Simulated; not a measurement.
## Twisted h-AlN/h-SiC alternating trilayer, 38.21° (42 atoms): cost and accuracy of settings

One fixed geometry of twisted h-AlN/h-SiC alternating trilayer, 38.21° (42 atoms) is solved on a ladder of settings. A setting counts as converged where the r.m.s. difference of forces stays under 1 % of the r.m.s. force.

Method: Kohn-Sham DFT, PBE+D3(BJ), PAW (set soft_2), plane waves.

**1. Starting point**

The cell holds 42 atoms: 14 Al, 14 N, 7 Si and 7 C. Cell: a = 8.242 Å, b = 8.242 Å, c = 20.350 Å, α = 90.0°, β = 90.0°, γ = 120.0°. It derives from AlN and SiC. h-AlN (a = 3.13 Å) under h-SiC (a = 3.1 Å), alternating trilayer, commensurate cell of 7 unit cells a layer, twist 38.21 deg, both strained to the mean lattice constant; facing planes 3.16, 3.19 Å apart; 14 Å of vacuum; layers as built, displaced by a Gaussian of 0.01 Å. Regions: layer 1, 14 atoms (7 Al and 7 N); layer 2, 14 atoms (7 Si and 7 C); layer 3, 14 atoms (7 Al and 7 N). Vacuum lies along c.

Coordinates:

```xyz
42
Lattice="8.2415 0.0000 0.0000 -4.1208 7.1373 0.0000 0.0000 0.0000 20.3500" Properties=species:S:1:pos:R:3
Al    0.5781    1.7132    6.9947
N     1.7652    0.3671    6.9976
Al   -0.0021    4.7538    6.9998
N     1.1686    3.4138    6.9882
Al    3.5344    0.6608    6.9833
N     0.6074    6.4576    6.9896
Al    2.9506    3.7504    7.0024
N     4.1218    2.3899    7.0000
Al    2.3591    6.7843    6.9978
N     3.5339    5.4257    6.9882
Al    5.8678    2.7122    7.0130
N     7.0567    1.3650    6.9963
Al   -2.9461    5.7859    7.0305
N    -1.7585    4.4057    7.0126
Si    4.7257    0.6818   10.1544
C     4.1261    2.3912   10.1575
Si    2.3668    2.7096   10.1616
C     1.7477    4.4332   10.1538
Si   -2.3497    6.7880   10.1640
C     1.1804    1.3796   10.1620
Si   -0.0042    4.7551   10.1683
C    -0.5707    6.4611   10.1630
Si   -0.5852    1.6941   10.1483
C    -1.1690    3.4016   10.1699
Si    2.9223    5.7625   10.1538
C     6.4592    0.3349   10.1512
Si    5.2920    3.7308   10.1540
C     4.6889    5.4318   10.1669
Al    0.5899    1.7131   13.3468
N     1.7734    0.3150   13.3510
Al    0.0112    4.7413   13.3628
N     1.1608    3.3894   13.3451
Al    3.5264    0.6696   13.3514
N     0.5866    6.4588   13.3573
Al    2.9638    3.7299   13.3413
N     4.1076    2.3712   13.3341
Al    2.3559    6.7897   13.3437
N     3.5270    5.4405   13.3421
Al    5.8832    2.7097   13.3571
N     7.0792    1.3539   13.3524
Al   -2.9440    5.7581   13.3612
N    -1.7573    4.4242   13.3319
```

Before any run, some limits are plain. Beside vacuum, support functions can miss their usual error bounds without a warning.

**2. Plane-wave single point**

This run is the reference for what follows, at a cutoff of 420 eV.

Input file input.yaml:

```yaml
crystal:
  lattice:
    - [8.2415, 0.0, 0.0]
    - [-4.12075, 7.13735, 0.0]
    - [0.0, 0.0, 20.35]
  atoms:
    - { symbol: Al, position: [0.19017, 0.24004, 0.34372] }
    - { symbol: "N", position: [0.2399, 0.05143, 0.34386] }
    - { symbol: Al, position: [0.33277, 0.66604, 0.34397] }
    - { symbol: "N", position: [0.38095, 0.4783, 0.3434] }
    [... 32 atom lines left out ...]
    - { symbol: Al, position: [0.7615, 0.95129, 0.65571] }
    - { symbol: "N", position: [0.80909, 0.76226, 0.65563] }
    - { symbol: Al, position: [0.90368, 0.37965, 0.65637] }
    - { symbol: "N", position: [0.95382, 0.18969, 0.65614] }
    - { symbol: Al, position: [0.04616, 0.80675, 0.65657] }
    - { symbol: "N", position: [0.0967, 0.61986, 0.65513] }
kpoints:
  mp_grid: { grid: [2, 2, 1] }
hamiltonian:
  xc: pbe
  dispersion: d3bj
scf:
  occupations: { method: fixed }
output:
  forces: true
  populations: true
  dos:
    method: { smearing: { sigma: 0.15 } }
    de: 0.1
    projected:
      site_lists:
        Al: [Al]
        C: [C]
        "N": ["N"]
        Si: [Si]
        layer_1: [0, 1, 2, 3, 4, 5, 6, 7, 8, 9, 10, 11, 12, 13]
        layer_2: [14, 15, 16, 17, 18, 19, 20, 21, 22, 23, 24, 25, 26, 27]
        layer_3: [28, 29, 30, 31, 32, 33, 34, 35, 36, 37, 38, 39, 40, 41]
  eigenvalues: true
  bader: true
  write_density: true
  write_potential: true
  volumetric_format: npy
  elf: true
```

The run is started by

```
$ dft run input.yaml --threads 4 --pin off --max-ram 8192MiB --backend cpu --events-out ev --progress --plain --runs-dir out
```

Numbers of over 12 decimals in the logs are rounded to 6 here.

What it wrote:

```text
Engine: dft, aarch64-unknown-linux-gnu
Pseudopotentials: kind: paw
Pseudopotential: Al, paw, valence charge 3, recommended cutoff 420 eV (normal), Al.paw
Pseudopotential: N, paw, valence charge 5, recommended cutoff 420 eV (normal), N.paw
Pseudopotential: Si, paw, valence charge 4, recommended cutoff 420 eV (normal), Si.paw
Pseudopotential: C, paw, valence charge 4, recommended cutoff 420 eV (normal), C.paw
[... 5 lines on functional and potentials left out ...]
Crystal: 42 atoms, lattice volume = 1197.037 Å³
Basis set: ecut = 420 eV, 23439 PW (Γ), exchange–correlation on 120×120×288 points (8 copies of the dense FFT grid, shifted against one another)
Bands: 126, of which v1, the nominal top of the filled ones, is band 84 counted from 1 (83 counted from 0)
Symmetry: 1 space group operations
Space group: P1 (ITA 1), of the structure as read, at distance tolerance 1.1e-4 Å
k-points: 4
[... 9 lines on functional and potentials left out ...]
Initial density: superposition of atomic densities (neutral atoms: chi_scale 0, normalization atom), corrected by the library's trained network
Initial wavefunctions: pseudopotential atomic-orbital guess
Functional: x = pbe(κ = 0.804, μ = 0.219515), c = pbe(β = 0.066725)
SCF iter   1: F=—  HF=-19134.901855 eV  |F-HF|=—  |Δ(HF+E_count)|=         —  Δρ=2.10e-3  dr2=1.41e-1  ethr=1.77e-3  ⟨swp⟩=5.2  Hψ=2075  notcnv=0  defer=158
preconditioner: auto → Resta (q_TF=auto, 1.967 Å⁻¹)  ε∞=2.7  [insulator: Δε(μ)=1.535 eV  Ē_g=10.730 eV  n_scr=162 (ndim 8)  ℏωp=13.9 eV  f_vac=0.487  ε∞_Penn≈2.7  vacuum switching on, ρ_ref=8.4e-3 e/Å³]
SCF iter   2: F=—  HF=-19134.894813 eV  |F-HF|=—  |Δ(HF+E_count)|=   7.04e-3  Δρ=1.16e-3  dr2=1.87e-2  ethr=8.37e-5  ⟨swp⟩=2.0  Hψ=805  notcnv=0  defer=160
SCF iter   3: F=—  HF=-19134.899625 eV  |F-HF|=—  |Δ(HF+E_count)|=   4.81e-3  Δρ=5.54e-4  dr2=4.39e-3  ethr=1.11e-5  ⟨swp⟩=2.5  Hψ=685  notcnv=0  defer=160
SCF iter   4: F=—  HF=-19134.900083 eV  |F-HF|=—  |Δ(HF+E_count)|=   4.59e-4  Δρ=1.99e-4  dr2=5.36e-4  ethr=2.62e-6  ⟨swp⟩=2.2  Hψ=692  notcnv=0  defer=160
SCF iter   5: F=—  HF=-19134.900154 eV  |F-HF|=—  |Δ(HF+E_count)|=   7.01e-5  Δρ=5.80e-5  dr2=3.56e-5  ethr=3.19e-7  ⟨swp⟩=2.0  Hψ=692  notcnv=0  defer=157
SCF iter   6: F=—  HF=-19134.900747 eV  |F-HF|=—  |Δ(HF+E_count)|=   5.93e-4  Δρ=3.21e-5  dr2=1.28e-5  ethr=2.12e-8  ⟨swp⟩=2.0  Hψ=833  notcnv=0  defer=155
SCF iter   7: F=—  HF=-19134.900749 eV  |F-HF|=—  |Δ(HF+E_count)|=   2.39e-6  Δρ=5.95e-6  dr2=4.53e-7  ethr=7.64e-9  ⟨swp⟩=2.0  Hψ=643  notcnv=0  defer=155
SCF iter   8: F=-19134.900750 eV  HF=-19134.900750 eV  |F-HF|=2.76e-8  |Δ(HF+E_count)|=   4.08e-7  Δρ=2.08e-6  dr2=5.33e-8  ethr=5.95e-11  ⟨swp⟩=33.2  Hψ=6434  notcnv=0
SCF 1 converged in 8 iterations: F = -19134.900750 eV  dr2 = 5.33e-8
  greatest PAW one-centre occupation: 0.793 electrons in one spin orbital (limit 2), on the N atom at site 9 (counted from 0), in its partial waves of l = 0
WARN: The output density's exchange-correlation potential varies sharply where the density is thin. Do not read a vacuum level from v_tot or v_xc, or from such a field of the output density. On a cell that repeats whose density bears no net charge and no dipole along the vacuum's axis use v_es (v_loc + v_h of the components); [...]
SCF converged after 8 iterations
Free energy (F): -19134.900750 eV
Harris-Foulkes:  -19134.900750 eV  (|F-HF|=2.76e-8)
Internal energy: -19134.900750 eV  (E = F + TS)
E sigma→0 (E₀):  -19134.900750 eV
Fermi energy:    0.116909 eV
--- Per-component energies (eV) ---
  E_band       = -928.105804
  E_kinetic    = 3112.467899
  E_local      = -49896.911082  (includes V_loc(G=0)·N_el)
  E_nonlocal   = 1153.366924
  E_hartree    = 23661.790931
  E_xc         = -2130.821525
  E_vxc        = -2230.248442  (∫ρ·V_xc dr)
  E_paw        = -12617.420647  (= ΣΔE_a)
  E_vpaw       = -390.372850  (= ΣTr[D̂ρ^β])
  E_aug_tail   = 0.001426  (compensation charges beyond the density's cutoff)
  E_ewald      = 17590.229475
  E_disp       = -7.604150  (pairwise vdW)
  E_smearing   = -0.000000  (= −TS)
  E_closure    = 0.000000  (closes the sum)
  Σ components = -19134.900750   (vs F -19134.900750, Δ=0.00e0)
--- Forces (eV/Å), atoms counted from 1 ---
  atom   1  Al     0.10279250     0.19421141     0.22575136
  atom   2  N     -0.06080517    -0.74640518    -0.10663730
  atom   3  Al     0.00240542     0.34023836    -0.05045076
  atom   4  N      0.44473504    -0.39689261    -0.22292546
  atom   5  Al     0.17730396     0.58341923     0.03648602
  atom   6  N     -0.34463438    -0.17812417    -0.25727473
  atom   7  Al    -0.49372023    -0.50899191    -0.08735291
  atom   8  N     -0.47643056    -0.56649363    -0.41614594
  atom   9  Al     0.17149774     0.39256036     0.20985103
  atom  10  N      0.01601869     0.54559829    -0.06360328
  atom  11  Al     0.47747714     0.19205214    -0.10026132
  atom  12  N      0.13350622    -0.19279675    -0.07787396
  atom  13  Al     0.35230369    -0.15620528     0.13572646
  atom  14  N     -0.52073338     0.48525271    -0.19052762
[...]
atom  41  Al    -0.04597586     0.24049350    -0.32490916
  atom  42  N     -0.21709215    -0.51441246     0.34631243
  max |Σ_I F_I| component: 3.11e-6 eV/Å
--- Band table (eV) ---
  k-point 0: bands = ["-14.4421", "-14.3175", "-13.8083", "-13.2426", [... 110 levels ...], "5.8049", "5.9099", "5.9663", "6.0342", "6.2457", "6.3851", "6.4185", "6.5494", "6.5783", "6.9681", "7.0836", "7.1173"]
[...]
--- Löwdin populations: 42 sites ---
  site symbol       q [e]
     0     Al      1.8539
     1      N      6.0786
     2     Al      1.8630
[...]
41      N      6.0796
  spilling = 0.010271 (of n_electrons = 168.000000)
--- Bader charges: 42 sites ---
  site symbol  charge [e]  shift [e]
     0     Al      2.3906     0.0025
     1      N     -2.3706     0.0025
     2     Al      2.3800     0.0025
[...]
41      N     -2.3720     0.0025
  estimated error of the sums over rays = 6.1e-4 e
```

Run time: 2.2 min. Hardware: 4 threads of Arm Neoverse V2, shared host; peak memory 3.3 GiB; 8.8 min of CPU time.

The program notes that the exchange-correlation potential is rough where the density is thin.

The run gave:

* free energy: -19134.9007 eV
* free energy per atom: -455.5929 eV/atom
* SCF cycles: 8
* r.m.s. force component: 0.3557 eV/Å
* longest force: 1.082 eV/Å
* Fermi energy: 0.1169 eV
* gap (highest filled to lowest empty level): 1.462 eV
* potential in mid-vacuum, over the Fermi level: 4.703 eV
* potential 4.5 Å over the upper face: 4.686 eV
* potential 4.5 Å under the lower face: 4.721 eV
* spilling of the projection: 0.01027

The r.m.s. force component of 0.36 eV/Å sets the scale for the differences below.

**3. Charge +1 (smearing 0.025 eV, spin polarised)**

One electron is taken out with the atoms held, which probes the frontier levels; spin is allowed. Besides, the occupations change to fermi-dirac smearing of 0.025 eV.

Edit input.yaml of step 2 so:

```diff
@@ -7,2 +7,3 @@
     [... the 42 atom lines of step 2 ...]
+total_charge: 1
 kpoints:
@@ -13,3 +14,4 @@
 scf:
-  occupations: { method: fixed }
+  occupations: { method: fermi_dirac, width: 0.025 }
+  lower_state_search: "off"
 output:
@@ -30,3 +32,2 @@
   eigenvalues: true
-  bader: true
   write_density: true
@@ -34,2 +35,3 @@
   volumetric_format: npy
-  elf: true
+magnetization:
+  spin_polarized: true
```

What it wrote:

```text
[...]
Crystal: 42 atoms, lattice volume = 1197.037 Å³
Basis set: ecut = 420 eV, 23439 PW (Γ), exchange–correlation on 120×120×288 points (8 copies of the dense FFT grid, shifted against one another)
Bands: 126, of which v1, the nominal top of the filled ones, is band 84 counted from 1 (83 counted from 0)
Symmetry: 1 space group operations
[...]
k-points: 4
[...]
SCF iter   1: F=—  HF=-19206.460965 eV  |F-HF|=—  |Δ(HF+E_count)|=         —  Δρ=6.11e-2 (↑6.11e-2 ↓6.11e-2)  dr2=2.41e2  dr2_m=0.00e0  M=0.000 μB ∫|m|=0.000 μB  β_m=0.30  ethr=3.10e-3  ⟨swp⟩=7.8  Hψ=2718  notcnv=0  defer=52
[...]
spin=Collinear: Resta preconditioning applied to the charge; magnetization (m = ρ↑ − ρ↓) channel mixes plain (no charge-response kernel on spin).
SCF iter   2: F=—  HF=-19144.793348 eV  |F-HF|=—  |Δ(HF+E_count)|=    6.17e1  Δρ=2.20e-2 (↑2.20e-2 ↓2.20e-2)  dr2=3.54e1  dr2_m=0.00e0  M=0.000 μB ∫|m|=0.000 μB  β_m=0.37  ethr=3.10e-3  ⟨swp⟩=3.0  Hψ=1165  notcnv=0  defer=149
SCF iter   3: F=—  HF=-19135.376479 eV  |F-HF|=—  |Δ(HF+E_count)|=    9.42e0  Δρ=1.07e-2 (↑1.07e-2 ↓1.07e-2)  dr2=3.85e0  dr2_m=0.00e0  M=0.000 μB ∫|m|=0.000 μB  β_m=0.52  ethr=3.10e-3  ⟨swp⟩=3.0  Hψ=945  notcnv=0  defer=149
[...]
SCF iter  23: F=-19134.487066 eV  HF=-19134.487066 eV  |F-HF|=4.34e-9  |Δ(HF+E_count)|=   4.21e-9  Δρ=3.46e-7 (↑3.08e-7 ↓3.46e-7)  dr2=5.48e-9  dr2_m=3.59e-10  M=0.427 μB ∫|m|=0.511 μB  β_m=0.64  ethr=1.61e-12  ⟨swp⟩=6.0  Hψ=5125  notcnv=0
SCF iter  24: F=-19134.487066 eV  HF=-19134.487066 eV  |F-HF|=6.48e-10  |Δ(HF+E_count)|=  2.69e-10  Δρ=1.61e-7 (↑1.61e-7 ↓1.28e-7)  dr2=9.58e-10  dr2_m=1.11e-10  M=0.427 μB ∫|m|=0.511 μB  ethr=1.61e-12  ⟨swp⟩=5.4  Hψ=5071  notcnv=0
SCF 1 converged in 24 iterations: F = -19134.487066 eV  dr2 = 9.58e-10
[...]
SCF converged after 24 iterations
Magnetization: 0.4272 μB (83.7136 up, 83.2864 down)
Absolute magnetization: 0.5121 μB (∫|ρ↑−ρ↓|, with the PAW one-centre terms)
[...]
Per-site moments (μB) at R_I (Å): [(-4.1129853859617735e-5, 0.740356), (0.00795634, 0.739812), (-8.116416424079655e-5, 0.733994), (0.00663816, 0.733994), (-0.000199157, 0.739812), [...]
Free energy (F): -19134.487066 eV
[...]
Internal energy: -19134.471224 eV  (E = F + TS)
E sigma→0 (E₀):  -19134.479145 eV
Entropy (-TS):   -0.015842 eV (-0.377 meV/atom)
Fermi energy:    -1.003785 eV
[...]
Σ components = -19134.487066   (vs F -19134.487066, Δ=0.00e0)
--- Forces (eV/Å), atoms counted from 1 ---
  atom   1  Al     0.09580417     0.22662684     0.00952903
  atom   2  N     -0.02107422    -0.70482385     0.14636956
  atom   3  Al     0.02559832     0.35517818    -0.27340756
  atom   4  N      0.52100799    -0.42856026     0.00907200
[...]
atom  42  N     -0.27399050    -0.56256413     0.10213201
  max |Σ_I F_I| component: 1.37e-5 eV/Å
--- Band table (eV; the first three rows and the last of 8) ---
[...]
--- Löwdin populations: 42 sites ---
  site symbol       q [e]    m [muB]
     0     Al      1.8249    -0.0011
     1      N      6.0609     0.0127
     2     Al      1.8338    -0.0016
[...]
41      N      6.0656     0.0081
  spilling = 0.010272 (of n_electrons = 167.000000)
```

Wall time 59 s (4 threads); peak memory 3.7 GiB.

The program notes that spin was on with no starting moments.

Keys that differ from the reference: magnetization.spin_polarized = true, scf.lower_state_search = "off", scf.occupations.method = "fermi_dirac", scf.occupations.width = 0.025 and total_charge = 1.

Forces differ from the reference by 155 meV/Å r.m.s., 44 % of their size. The charged cell sits on a uniform background, and 6 levels, counted over both spins, are partly filled, with a moment of 0.43 μB; smearing, self-interaction or a start without moments can each leave the charge so.

The run gave:

```yaml
free_energy: -19134.4871 eV
free_energy_per_atom: -455.5830 eV/atom
scf_cycles: 24
r_m_s_force_component: 0.3817 eV/Å
longest_force: 1.279 eV/Å
fermi_energy: -1.004 eV
levels_partly_filled_by_over_2_per_cent: 6
total_moment: 0.4272 μB
absolute_moment: 0.5121 μB
spilling_of_the_projection: 0.01027
```

Length of the force by element:

```csv
element,coordination,atoms,mean length of the force (eV/Å),spread,least,most
Al,all,14,0.561,0.287,0.246,1.24
C,all,7,0.701,0.172,0.449,1.03
N,all,14,0.568,0.220,0.255,1.12
Si,all,7,0.618,0.430,0.234,1.28
```

Löwdin charges by element (they lack the spilled electrons, 0.041 e an atom on average):

```csv
element,coordination,atoms,mean charge (e),spread,least,most
Al,all,14,1.17,0.004,1.16,1.18
C,all,7,-0.934,0.0171,-0.958,-0.903
N,all,14,-1.06,0.0092,-1.07,-1.04
Si,all,7,1.10,0.0093,1.08,1.11
```

By region:

```csv
region,atoms,mean length of the force (eV/Å)
layer 1,14,0.539
layer 2,14,0.659
layer 3,14,0.589
```

States in the cell by windows of 1 eV, zero at the Fermi level; the larger projections on atomic orbitals stand beside the total:

```csv
from (eV),to (eV),total up,total down,N p,layer 2,layer 1,layer 3,Al p
-10,-9,0.0,0.0,0.0,0.0,0.0,0.0,0.0
-9,-8,0.8,0.8,0.0,1.7,0.0,0.0,0.0
-8,-7,1.5,1.5,0.0,2.9,0.0,0.0,0.0
-7,-6,2.9,2.9,0.0,5.7,0.0,0.0,0.0
-6,-5,3.2,3.2,2.3,3.0,1.7,1.7,0.4
-5,-4,11.6,11.6,12.1,5.1,9.0,9.0,2.2
-4,-3,8.0,7.8,4.8,9.1,3.3,3.3,1.3
-3,-2,12.1,12.2,13.8,6.0,9.1,9.0,3.0
-2,-1,15.0,14.9,21.4,4.4,12.5,12.6,3.5
-1,0,7.5,7.5,10.4,3.4,5.6,5.7,0.8
0,1,0.4,0.6,0.5,0.4,0.3,0.3,0.0
1,2,0.8,0.8,0.1,1.2,0.2,0.1,0.2
2,3,2.2,2.2,0.4,3.1,0.5,0.5,0.3
3,4,5.9,5.9,0.7,6.8,1.7,1.7,1.1
4,5,5.3,5.4,0.8,3.7,2.7,2.8,3.1
```

Between -15 and -10 eV lie 42 more states.

The levels nearest the highest filled one (over half full), pooled over k-points and spins:

```csv
level less the highest filled one (eV),occupation
-0.335,1
-0.334,1
-0.322,1
-0.0203,0.709
-0.0106,0.624
0,0.521
0.0694,0.063
0.077,0.048
0.0853,0.035
1.53,0
1.53,0
1.53,0
```

Planar average of the electrostatic potential energy along the normal, with the Fermi level as zero, after a running mean with a triangular window 4 Å wide at its base:

```csv
height (Å),potential energy (eV)
0.0,7.32
0.6,7.30
1.1,7.23
1.7,7.11
2.3,6.94
2.8,6.72
3.5,6.37
4.1,5.95
4.7,5.08
5.2,3.25
5.8,0.63
6.4,-1.96
6.9,-3.43
7.5,-2.96
8.1,-1.96
8.6,-2.35
9.2,-4.15
9.8,-6.54
10.5,-6.87
11.0,-4.53
11.6,-2.45
12.2,-1.73
12.7,-2.58
13.3,-3.46
13.8,-2.48
14.4,-0.07
15.0,2.61
15.5,4.70
16.1,5.76
16.7,6.25
17.4,6.64
17.9,6.87
18.5,7.06
19.1,7.19
19.6,7.28
20.2,7.32
```

Spin density in the ca plane at fractional y = 0.044, with atoms of N and C within 0.2 Å of it.

Ten even steps from '0' (-0.07 × 1e-2 e/Å³) to '9' (1.59 × 1e-2 e/Å³), each cell a mean:
```
00000000000000000000000000000000000000000000
00000000000000000000000000000000000000000000
00000000000000000000000001220221000000000000
00000000000000000000000002685841000000000000
00000000000000000000000002685841000000000000
00000000000000000000000001221221000000000000
00000000000000000000000000000000000000000000
00000000000000000000000000000000000000000000
00000000000000000000000000000000000000000000
00000000000000000000000000000000000000000000
00000000000000000000000000000000000000000000
00000000000000000000000000000000000000000000
00000000000000000000000000000000000000000000
00000000000000000000000000000000000000000000
00000000000000000100000000000000000100100000
00000000000000001231420000000000001332410000
00000000000000001385941000000000001797721000
00000000000000001232420000000000001442310000
00000000000000000000110000000000000100100000
00000000000000000000000000000000000000000000
00000000000000000000000000000000000000000000
00000000000000000000000000000000000000000000
```
Columns run along c (16.0 Å, from fractional 0.00 to 0.79 of the cell), rows up along a (8.2 Å). Atoms in or near the plane, at fractional coordinates: N at (0.34, 0.24), C at (0.50, 0.81), N at (0.66, 0.24).

Electrostatic potential energy in the ca plane at fractional y = 0.044, with atoms of N and C within 0.2 Å of it. With pseudopotentials it is smooth inside the atoms' cores, unlike the true potential.

Values in eV, 12 rows by 16 columns, each cell a mean:
```
  5   4   3   0   2   3  -1   2   3   1   2   4   5   5   6   6
  5   4  -1 -12  -1   2 -19  -4   2  -9  -6   3   5   5   6   6
  5   4  -2 -15  -3   1 -27  -8   1 -12  -9   3   5   5   6   6
  5   4   2  -3   1   1 -16  -4   2  -2  -1   4   5   5   6   6
  5   4   3   0   2  -4 -29 -15   2   1   2   4   5   5   6   6
  5   4  -2 -13  -3  -2 -22  -9   1 -10  -7   3   5   5   6   6
  5   3  -8 -13  -8   2  -2   1  -1 -14 -13   2   5   5   6   6
  5   4  -2 -12  -2   2  -2   1   1 -10  -7   3   5   5   6   6
  5   5   1 -25   0   0 -18  -6   3 -18 -11   5   5   6   6   6
  5   5   1 -26   0   0 -19  -6   4 -18 -11   5   5   6   6   6
  5   5   3   0   3   2  -2   1   3   1   2   4   5   6   6   6
  5   4   3   2   3   3   1   2   3   2   2   4   5   5   6   6
```
Columns run along c (16.0 Å, from fractional 0.18 to 0.97 of the cell; values clipped at the 3rd and 97th percentile), rows up along a (8.2 Å). Atoms in or near the plane, at fractional coordinates: N at (0.34, 0.24), C at (0.50, 0.81), N at (0.66, 0.24).

(Part 1 of 4 ends here.)

[Logs are printed without paths, hosts, clocks, repeated set-up lines and the standing remarks that a program may print on its own settings, such as how far it seeks lower states.]

[Hosts, paths, dates, database ids (printed as entryN), source tags and the programs' standing remarks are cut or masked in the printed files.]
